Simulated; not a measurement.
## Screened interactions in MnO2 (1T sheet)

Wanted: the parameters of a Hubbard-Kanamori model for MnO2 (1T sheet).

Calculated with an electronic-structure code; non-magnetic PBEsol, then constrained RPA, plane waves, PAW.

**1. The structure**

The cell holds 3 atoms: 1 Mn and 2 O. Its edges and angles: a = 2.735 Å, b = 2.735 Å, c = 28.557 Å, α = 90.0°, β = 90.0°, γ = 120.0°. Vacuum lies along c.

The structure was relaxed with PBEsol. The structure was generated from a model, not taken from a measurement. The runs that relaxed it are not among those shown. The program's search for lower electronic states was switched off, so nothing shows that the state found is the lowest. The default PAW set here is soft_2. Its files were made with PBE. The Coulomb interaction is cut off across the vacuum.

**2. PBEsol bands and orbital weights**

This step: DFT, PBEsol, plane waves, PAW.

input.yaml reads:

```yaml
crystal:
  lattice:
    - [0.0, -1.93377713, 1.93377713]
    - [1.93377713, 0.0, -1.93377713]
    - [16.48760825, 16.48760825, 16.48760825]
  atoms:
    - { symbol: Mn, position: [0.0, 0.0, 0.3217853089] }
    - { symbol: O, position: [0.3333333333, 0.6666666667, 0.3567021952] }
    - { symbol: O, position: [0.6666666667, 0.3333333333, 0.2868684227] }
  periodic: [true, true, false]
kpoints:
  mp_grid: { grid: [12, 12, 1] }
  band_path:
    path:
      - [0.0, 0.0, 0.0]
      - [0.5, 0.0, 0.0]
      - [0.33333333, 0.33333333, 0.0]
      - [0.0, 0.0, 0.0]
    npoints: 10
hamiltonian:
  xc: pbesol
scf:
  occupations: { method: gaussian, width: 0.08 }
  n_extra_bands: 19
  max_iter: 150
  lower_state_search: "off"
output:
  eigenvalues: true
  forces: true
  stress: true
  fatbands: true
  write_density: true
  write_potential: true
  elf: true
  volumetric_format: npy
```

Command:

```
dft run input.yaml --threads 4 --pin off --max-ram 14745MiB --backend cpu --events-out ev --progress --plain --runs-dir out
```

Numbers of over 12 decimals in the logs are rounded to 6 here.

Output:

```text
scf.n_extra_bands = 19 over 14 filled bands (N_el = 27.0): the run solves 33 bands
Engine: dft, aarch64-unknown-linux-gnu
Pseudopotentials: kind: paw
Pseudopotential: Mn, paw, valence charge 15, recommended cutoff 420 eV (normal), Mn.paw
Pseudopotential: O, paw, valence charge 6, recommended cutoff 420 eV (normal), O.paw
Functional definition: PBEsol
  exchange = pbesol_x
  correlation = pbesol_c
Crystal: 3 atoms, lattice volume = 184.966 Å³
Basis set: ecut = 420 eV, 3641 PW (Γ), exchange–correlation on 40×40×384 points (8 copies of the dense FFT grid, shifted against one another)
Bands: 33, of which v1, the nominal top of the filled ones, is band 14 counted from 1 (13 counted from 0)
Symmetry: 12 space group operations
Space group: P-3m1 (ITA 164), of the structure as read, at distance tolerance 5.7e-5 Å
k-points: 19 of 144
Non-local potential: Mn, projectors of the file, l = 0: 3, l = 1: 2, l = 2: 3, l = 3: 1
Non-local potential: O, projectors of the file, l = 0: 2, l = 1: 2, l = 2: 1
PAW form: soft (Blöchl's): semilocal exchange-correlation on the pseudo side does not see the compensation charge
PAW frozen core: Mn, regenerated for the run's functional, and the local potential with it (the file was generated under x = pbe(κ = 0.804, μ = 0.219515), c = pbe(β = 0.066725))
PAW frozen core: O, regenerated for the run's functional, and the local potential with it (the file was generated under x = pbe(κ = 0.804, μ = 0.219515), c = pbe(β = 0.066725))
PAW one-centre angular grid: Mn, 590 points (default); XC on 64 Gauss nodes
PAW one-centre angular grid: O, 110 points (default); XC on 64 Gauss nodes
Initial density: superposition of atomic densities (neutral atoms: chi_scale 0, normalization atom), corrected by the library's trained network
Initial wavefunctions: pseudopotential atomic-orbital guess
Functional: x = pbesol(κ = 0.804, μ = 0.123457), c = pbesol(β = 0.046)
SCF iter   1: F=—  HF=-4989.389804 eV  |F-HF|=—  |Δ(HF+E_count)|=         —  Δρ=7.99e-3  dr2=9.07e-2  ethr=1.77e-3  ⟨swp⟩=10.3  Hψ=4388  notcnv=0  defer=163
preconditioner: auto → LDOS  [metal: Δε(μ)=0.024 eV  Ē_g=18.407 eV  σ=0.080 eV  W_gap=0.17  n_scr=16 (ndim 8)  ℏωp=11.9 eV  f_vac=0.825  D(μ)=5.73/eV (n_scr^D=20)  β→1.0]
SCF iter   2: F=—  HF=-4989.376771 eV  |F-HF|=—  |Δ(HF+E_count)|=   1.30e-2  Δρ=5.59e-3  dr2=2.92e-2  ethr=3.36e-4  ⟨swp⟩=4.6  Hψ=1509  notcnv=0  defer=207
SCF iter   3: F=—  HF=-4989.371293 eV  |F-HF|=—  |Δ(HF+E_count)|=   5.48e-3  Δρ=1.93e-3  dr2=6.04e-3  ethr=1.08e-4  ⟨swp⟩=3.1  Hψ=920  notcnv=0  defer=207
SCF iter   4: F=—  HF=-4989.371920 eV  |F-HF|=—  |Δ(HF+E_count)|=   6.26e-4  Δρ=1.17e-3  dr2=9.74e-4  ethr=2.24e-5  ⟨swp⟩=2.4  Hψ=638  notcnv=0  defer=207
SCF iter   5: F=—  HF=-4989.371984 eV  |F-HF|=—  |Δ(HF+E_count)|=   6.37e-5  Δρ=2.48e-4  dr2=9.79e-5  ethr=3.61e-6  ⟨swp⟩=2.6  Hψ=769  notcnv=0  defer=207
SCF iter   6: F=—  HF=-4989.372173 eV  |F-HF|=—  |Δ(HF+E_count)|=   1.90e-4  Δρ=7.83e-5  dr2=1.13e-5  ethr=3.63e-7  ⟨swp⟩=2.6  Hψ=966  notcnv=0  defer=207
iter 7 met the thresholds in force, and the SCF goes on: an eigenvalue changes by 10.08 meV, over its tolerance of 10.00 meV (output.eigenvalues, Limitations)
SCF iter   7: F=-4989.372183 eV  HF=-4989.372182 eV  |F-HF|=1.16e-6  |Δ(HF+E_count)|=   8.91e-6  Δρ=9.43e-6  dr2=4.74e-8  ethr=3.70e-10  ⟨swp⟩=33.1  Hψ=9169  notcnv=0
SCF iter   8: F=-4989.372183 eV  HF=-4989.372183 eV  |F-HF|=5.61e-8  |Δ(HF+E_count)|=   1.11e-6  Δρ=1.84e-6  dr2=4.71e-9  ethr=1.75e-10  ⟨swp⟩=18.6  Hψ=5077  notcnv=0
SCF 1 converged in 8 iterations: F = -4989.372183 eV  dr2 = 4.71e-9
  greatest PAW one-centre occupation: 1.000 electrons in one spin orbital (limit 2), on the Mn atom at site 0 (counted from 0), in its partial waves of l = 0
NSCF: frozen V_eff on 31 k-points
WARN: The output density's exchange-correlation potential varies sharply where the density is thin. Do not read a vacuum level from v_tot or v_xc, or from such a field of the output density. On a cell that repeats whose density bears no net charge and no dipole along the vacuum's axis use v_es (v_loc + v_h of the components); under efield.dipole_correction with no amplitude use v_es + v_field, which holds any externa [...]
SCF converged after 8 iterations
an eigenvalue changed by more than its tolerance at an iteration that met the thresholds in force, so the SCF went on 1 time: the last check found none over its tolerance
Free energy (F): -4989.372183 eV
Harris-Foulkes:  -4989.372183 eV  (|F-HF|=5.61e-8)
Internal energy: -4989.353982 eV  (E = F + TS)
E sigma→0 (E₀):  -4989.363083 eV
Entropy (-TS):   -0.018201 eV (-6.067 meV/atom)
Fermi energy:    -7.009349 eV
--- Per-component energies (eV) ---
  E_band       = -775.122049
  E_kinetic    = 653.122022
  E_local      = -65959.946822  (includes V_loc(G=0)·N_el)
  E_nonlocal   = 332.915329
  E_hartree    = 32444.036536
  E_xc         = -259.022273
  E_vxc        = -332.673076  (∫ρ·V_xc dr)
  E_paw        = -1567.520447  (= ΣΔE_a)
  E_vpaw       = -356.616628  (= ΣTr[D̂ρ^β])
  E_aug_tail   = 0.004726  (compensation charges beyond the density's cutoff)
  E_ewald      = 29366.816719
  E_core_change = 0.240226  (= ΣΔE_core)
  E_smearing   = -0.018201  (= −TS)
  E_closure    = -0.000000  (closes the sum)
  Σ components = -4989.372183   (vs F -4989.372183, Δ=0.00e0)
--- Forces (eV/Å), atoms counted from 1 ---
  atom   1  Mn     0.00000000     0.00000000     0.00000000
  atom   2  O     -0.00154596    -0.00154596    -0.00154596
  atom   3  O      0.00154596     0.00154596     0.00154596
  max |Σ_I F_I| component: 1.86e-17 eV/Å
--- 2D stress c σ (N/m, compression-positive) ---
        0.039737      -0.019869      -0.019869
       -0.019869       0.039737      -0.019869
       -0.019869      -0.019869       0.039737
  P = ½ c Tr σ = 0.0596 N/m
--- Band table (eV; the first three rows and the last of 19) ---
  k-point 0: bands = [... 10 lower, -8.8896, -8.8896, -8.0736, -8.0736, -6.3033, -3.6708, -3.6708, -0.5272 (-0.5281°), ... 15 higher]
  k-point 1: bands = [... 10 lower, -9.4186, -9.2726, -7.8144, -7.7133, -6.2895, -3.8917, -3.7175, -0.3107 (-0.3118°), ... 15 higher]
  k-point 2: bands = [... 10 lower, -9.8181, -9.1175, -7.6126, -7.2477, -6.2815, -4.3327, -3.8128, 0.2940 (0.2925°), ... 15 higher]
  k-point 18: bands = [... 10 lower, -11.0126, -10.6878, -7.5577, -6.6466, -6.6466, -4.1431, -4.1431, 6.9943 (6.9943°), ... 15 higher]
  ° read free of the cell's end (the report's vacuum.weakly_bound_levels)
```

Elapsed: 5.6 s, on 4 threads of Arm Neoverse V1, shared host; peak memory 0.53 GiB.

The column dr2 measures how far the density is from self-consistency, as an energy; F and HF (Harris–Foulkes) agree once it is small.

The electronic bands at the labelled points (eV, zero at the Fermi level):

```tsv
point	band 11	band 12	band 13	band 14	band 15	band 16	band 17	band 18
Γ	-1.88	-1.88	-1.06	-1.06	0.71	3.34	3.34	6.48
halfway	-3.21	-2.05	-0.54	0.01	0.67	2.46	3.15	8.23
M	-3.22	-2.94	-0.77	-0.20	0.36	3.11	3.33	11.31
halfway	-4.03	-3.13	-0.51	0.02	0.38	2.98	3.05	12.31
K	-4.00	-3.68	-0.55	0.36	0.36	2.87	2.87	14.00
halfway	-3.96	-2.10	-0.36	0.15	0.54	2.68	2.81	8.80
Γ	-1.88	-1.88	-1.06	-1.06	0.71	3.34	3.34	6.48
```

Of the projections kept (Mn 3d, O 2p), the largest for each band there; the rest of the weight can lie on other orbitals:

```tsv
point	band 11	band 12	band 13	band 14	band 15	band 16	band 17	band 18
Γ	O 2p 0.99	O 2p 0.99	Mn 3d 0.99	Mn 3d 0.99	Mn 3d 0.64	O 2p 0.51	O 2p 0.51	O 2p 0.01
M	O 2p 0.98	O 2p 0.97	Mn 3d 0.80	Mn 3d 1.00	Mn 3d 0.81	Mn 3d 0.56	Mn 3d 0.52	O 2p 0.01
K	O 2p 0.64	O 2p 0.98	Mn 3d 0.96	Mn 3d 0.72	Mn 3d 0.72	Mn 3d 0.58	Mn 3d 0.58	-
Γ	O 2p 0.99	O 2p 0.99	Mn 3d 0.99	Mn 3d 0.99	Mn 3d 0.64	O 2p 0.51	O 2p 0.51	O 2p 0.01
```

Valence density in the ca plane at fractional y = 0.000, with atoms of Mn within 0.2 Å of it. It is the smooth field of the valence electrons, not physical close to the nuclei.

Ten steps, logarithmic in the rise over the least value, from '0' (0 e/Å³) to '9' (21 e/Å³), each cell a mean:
```
00000000000000000000126996210000000000000000
00000000000000000000124664210000000000000000
00000000000000000001222222221000000000000000
00000000000000000001232222321000000000000000
00000000000000000001222222221000000000000000
00000000000000000001123443210000000000000000
00000000000000000000125885210000000000000000
00000000000000000000137997210000000000000000
```
Columns run along c (16.0 Å, from fractional 0.02 to 0.58 of the cell), rows up along a (2.7 Å). Atoms in or near the plane, at fractional coordinates: Mn at (0.32, 0.00).

ELF in the ca plane at fractional y = 0.000, with atoms of Mn within 0.2 Å of it. It is the smooth field of the valence electrons, not physical close to the nuclei.

Ten even steps from '0' (0.00) to '9' (0.86), each cell a mean:
```
00000000000000000000115985110000000000000000
00000000000000000001222442221000000000000000
00000000000000000024652113564200000000000000
00000000000000000136875225786310000000000000
00000000000000000135774114775200000000000000
00000000000000000013432322342100000000000000
00000000000000000000114774110000000000000000
00000000000000000000127996210000000000000000
```
Columns run along c (16.0 Å, from fractional 0.02 to 0.58 of the cell), rows up along a (2.7 Å). Atoms in or near the plane, at fractional coordinates: Mn at (0.32, 0.00).

**3. Constrained RPA: Mn t2g, bands v2 to c1, 6×6×1 mesh, medium accuracy**

Constrained RPA screens the interaction with every transition except those inside the target bands, which a later many-body model would treat itself.

This step: constrained RPA on PBEsol, plane waves, PAW.

input.yaml, the sections that differ from step 2:

```yaml
kpoints:
  mp_grid: { grid: [12, 12, 1] }
output:
  crpa:
    kmesh: [6, 6, 1]
    target_bands: [v2, c1]
    projections: [{ species: Mn, l: d, shell: 3, orbitals: [dxz, dyz, dxy] }]
  local_orbitals:
    kmesh: [12, 12, 1]
    orbitals: [{ species: Mn, l: d, shell: 3, orbitals: [dxz, dyz, dxy] }]
    window: { bands: [v2, c1] }
    seedname: lo
# crystal, hamiltonian, scf: as in step 2
```

Output:

```text
[...]
Crystal: 3 atoms, lattice volume = 184.966 Å³
Basis set: ecut = 420 eV, 3641 PW (Γ)
Bands: 33, of which v1, the nominal top of the filled ones, is band 14 counted from 1 (13 counted from 0)
Symmetry: 12 space group operations
[...]
k-points: 19 of 144
[...]
SCF iter   1: F=—  HF=-4989.389922 eV  |F-HF|=—  |Δ(HF+E_count)|=         —  Δρ=7.98e-3  dr2=9.03e-2  ethr=1.77e-3  ⟨swp⟩=10.4  Hψ=4408  notcnv=0  defer=164
[...]
SCF iter   7: F=-4989.372257 eV  HF=-4989.372256 eV  |F-HF|=7.24e-7  |Δ(HF+E_count)|=   1.19e-5  Δρ=1.06e-5  dr2=6.90e-8  ethr=3.70e-10  ⟨swp⟩=21.6  Hψ=6662  notcnv=0
SCF 1 converged in 7 iterations: F = -4989.372257 eV  dr2 = 6.90e-8
[...]
NSCF: frozen V_eff on 22 k-points
[...]
cRPA screening: q 1/36
cRPA screening: q 2/36
cRPA screening: q 8/36 (q-point 3)
cRPA screening: q 14/36 (q-point 4)
cRPA screening: q 17/36 (q-point 8)
cRPA screening: q 23/36 (q-point 9)
cRPA screening: q 35/36 (q-point 15)
SCF converged after 7 iterations
Free energy (F): -4989.372257 eV
[...]
Internal energy: -4989.354056 eV  (E = F + TS)
E sigma→0 (E₀):  -4989.363156 eV
Entropy (-TS):   -0.018201 eV (-6.067 meV/atom)
Fermi energy:    -7.009126 eV
[...]
--- Band table (eV; the first three rows and the last of 19) ---
  k-point 0: bands = [... 10 lower, -8.8895, -8.8895, -8.0734, -8.0734, -6.3031, -3.6706, -3.6706, -0.5321, ... 15 higher]
  k-point 1: bands = [... 10 lower, -9.4184, -9.2724, -7.8142, -7.7131, -6.2894, -3.8914, -3.7172, -0.3164, ... 15 higher]
  k-point 2: bands = [... 10 lower, -9.8179, -9.1173, -7.6124, -7.2475, -6.2813, -4.3325, -3.8126, 0.2868, ... 15 higher]
  k-point 18: bands = [... 10 lower, -11.0125, -10.6877, -7.5575, -6.6464, -6.6464, -4.1429, -4.1429, 6.9955, ... 15 higher]
  the weakly bound empty levels are not read free of the cell's end (no_gap_told)
--- cRPA (band scheme, projected local orbitals): target bands 13..15 (1-based), 3 Wannier function(s), 6×6×1 mesh, 30 bands' worth read of 35 solved, ecut_chi 136.0 eV, v(q+G=0) probe_charge, pair densities all_electron ---
  bands read: the sum over 30 bands ends inside a degenerate multiplet in 2 slots, whose members it reads at an even weight; the widest, k=14: bands 30 to 31 (counted from 1) at 1/2 each
  χ-basis size per q: N_G = 646..709
  window electrons = 3.0000, filled by tetrahedron_uncorrected; constrained ε̄⁻¹(q = 0, 0) head = 0.668384; min gauge Gram eig = 0.5982
  Kanamori averages over each shell's own Wannier functions (sites counted from 0, functions from 1):
    Site 0, 3D, 3 of 5 d orbitals (Wannier functions 1, 2, 3; wannier90's mr 2, 3, 5):
      screened: U = 4.0455 eV, U' = 3.1469 eV, J = 0.4266 eV
      screened, to within: U = 1.0e-2 eV, U' = 1.0e-2 eV, J = 9.4e-4 eV
      bare: V = 17.3415 eV, V' = 16.0697 eV, J = 0.5894 eV
  Hermiticity witness max|P − P†| over intra, direct and exchange elements: 1.60e-14 eV (screened), 9.03e-18 eV (bare)
  Reality witness max|Im| over intra, direct and exchange elements: 6.11e-17 eV (screened), 2.33e-17 eV (bare)
```

Elapsed: 51 s, on 4 threads; peak memory 1.3 GiB.

Numbers from this step:

```yaml
u: 4.046 eV
u_prime_inter_orbital: 3.147 eV
j: 0.4266 eV
bare_v: 17.34 eV
bare_j: 0.5894 eV
stated_bound_on_u: 0.009912 eV
u_over_bare_v: 0.2333
electrons_in_the_window: 3.000
head_of_the_constrained_inverse_dielectric_matrix: 0.6684
least_eigenvalue_of_the_projection_s_overlap: 0.5982
target_functions: 3
bands_in_the_sums: 30
r_m_s_miss_of_the_model_bands: 0.003666 eV
width_of_the_target_bands: 1.794 eV
weight_of_the_projected_orbitals_in_the_window: 0.7870
```

On the Mn t2g shell, screening brings the on-site interaction from 17.3 eV down to U = 4.05 eV.

Kanamori averages over each shell's functions. Crpa shells, by row:

```tsv
site	element	shell	orbitals	U (eV)	U' (eV)	J (eV)	bare V (eV)	bare V' (eV)	bare J (eV)	bound on U (eV)
1	Mn	3D	3	4.046	3.147	0.4266	17.34	16.07	0.5894	0.009912
```

Density-density elements U_iijj, eV. U matrix, by row:

```tsv
orbital	Mn1 dxz	Mn1 dyz	Mn1 dxy
Mn1 dxz	4.046	3.147	3.147
Mn1 dyz	3.147	4.046	3.147
Mn1 dxy	3.147	3.147	4.046
```

Exchange elements U_ijji, eV. J matrix, by row:

```tsv
orbital	Mn1 dxz	Mn1 dyz	Mn1 dxy
Mn1 dxz	-	0.427	0.427
Mn1 dyz	0.427	-	0.427
Mn1 dxy	0.427	0.427	-
```

Projected local orbitals of the target window. Electronic bands along the path, in eV, zero at the Fermi level; # counts the bands kept:

```tsv
point	#1	#2	#3
Γ	-1.06	-1.06	0.71
halfway	-0.54	0.01	0.67
M	-0.77	-0.20	0.36
halfway	-0.51	0.02	0.38
K	-0.55	0.36	0.36
halfway	-0.36	0.15	0.54
Γ	-1.06	-1.06	0.71
```

The same for Kohn-Sham, solved directly:

```tsv
point	#1	#2	#3
Γ	-1.06	-1.06	0.71
M	-0.77	-0.20	0.36
K	-0.55	0.36	0.36
Γ	-1.06	-1.06	0.71
```

The first set of electronic bands as a text plot (rows in eV):

```
    0.7 |***********                                  ***********
    0.6 |           **
    0.5 |                                           **
    0.5 |             **
    0.4 |               ******  ******************
    0.3 |                     **        *         **
    0.2 |                             **   **
    0.2 |                            *              **
    0.1 |                           *        *****
    0.0 |         ******           *
   -0.1 |                         *                   ***
   -0.1 |       **      ****   ***
   -0.2 |                   ***
   -0.3 |     **                               *****     **
   -0.4 |                                    **     **
   -0.4 |                                             ***
   -0.5 |                          ******  **            **
   -0.6 |   **  ********          *      **                **
   -0.7 |     **        **     ***                         **
   -0.7 |   **            **  *
   -0.8 |                   **
   -0.9 | **                                                 ***
   -1.0 | **
   -1.0 |*                                                      *
         Γ                   M           K                      Γ
```

Onsite levels, by row:

```tsv
orbital	level less Fermi level (eV)
Mn1 dxz	-0.0134
Mn1 dyz	-0.0134
Mn1 dxy	-0.0134
```

Largest distinct elements between sites. Hoppings, by row:

```tsv
from	to	cell	distance (Å)	t (eV)
Mn1 dxz	Mn1 dxy	-1 0 0	2.735	0.1669
Mn1 dyz	Mn1 dyz	-1 0 0	2.735	-0.1189
Mn1 dxy	Mn1 dxy	-2 -2 0	5.47	-0.1056
Mn1 dxz	Mn1 dxz	1 0 0	2.735	0.0464
Mn1 dxy	Mn1 dxz	0 -1 0	2.735	0.0417
Mn1 dyz	Mn1 dxz	1 -1 0	4.737	-0.0287
Mn1 dyz	Mn1 dyz	-3 0 0	8.204	-0.0144
Mn1 dxy	Mn1 dxz	-1 2 0	7.236	0.0143
Mn1 dxz	Mn1 dxz	1 2 0	4.737	-0.0108
Mn1 dxz	Mn1 dxy	0 -2 0	5.47	0.0095
Mn1 dxz	Mn1 dxz	0 -4 0	10.94	-0.0081
Mn1 dxy	Mn1 dyz	0 2 0	5.47	-0.006
```

[end of part 1 of 3]

[Paths, hosts, dates, memory and timing lines, banners, echoed tables and standing remarks are left out of the program output.]

[Logs are printed without paths, hosts, clocks, repeated set-up lines and the standing remarks that a program may print on its own settings, such as how far it seeks lower states.]

[Runs of the session that timed out or met a known fault of the program may be left out.]

[Hosts, paths, dates, database ids (printed as entryN), source tags and the programs' standing remarks are cut or masked in the printed files.]
